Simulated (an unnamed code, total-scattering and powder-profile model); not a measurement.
**The PDF of HAuS2**

Space group C2/m (no. 12), a = 9.5037 Å, b = 3.5450 Å, c = 5.1988 Å, β = 96.24°.

| site | atom | x | y | z |
| --- | --- | --- | --- | --- |
| 2b | Au | 0 | 1/2 | 0 |
| 4i | S | 0.1021 | 0 | 0.2601 |
| 2c | H | 0 | 0 | 1/2 |

A made-up structure: cell and coordinates come from a PBE relaxation of a made-up starting structure.

Simulated PDF in the usual small-box form: Gaussian pair peaks weighted by bi bj/⟨b⟩² (atomic numbers for X-rays), the baseline −4πρ₀r, resolution damping and a Fourier cut at Qmax. Settings: X-ray weights (bi = Z), Uiso Au 0.0056, S 0.0072, H 0.0102 Å², Qmax 24 Å⁻¹, Qdamp 0.06 Å⁻¹, Qbroad 0 Å⁻¹, δ₂ 1 Å², r up to 10.0 Å.

Q: Where are the maxima of G(r), and which pairs make the first ones?

| maximum (Å) | G (Å⁻²) | heaviest pairs near it |
| --- | --- | --- |
| 2.37 | 3.8 | Au–S 2.372 Å, 4 per Au on average |
| 3.54 | 2.6 | Au–Au 3.545 Å, 2 per Au on average |

Weights bi bj/⟨b⟩² an atom pair: Au–Au 7.96, Au–S 1.61, Au–H 0.10, S–S 0.33, S–H 0.02, H–H 0.00.

Further pairs under 3.3 Å, not among the heaviest above: S–H 1.661 Å, 1 per S; Au–H 3.146 Å, 4 per Au; S–S 3.153 Å, 1 per S.

Maxima of clear prominence from the shortest distance on, r in Å (G in Å⁻²): 2.37 (3.8), 3.54 (2.6), 4.43 (0.4), 5.10 (6.2), 5.50 (0.9), 6.27 (3.0), 6.81 (3.8), 7.10 (3.3), 7.63 (0.1), 9.07 (2.8).

Run time: 20 s on 4 threads of Intel Xeon Platinum 8559C (Emerald Rapids), shared host (unnamed code, cell relaxation, PBE, HAuS2, 4 atoms, k-mesh 8×8×5, cutoff 420 eV).

[A formula made up here can match a known compound.]
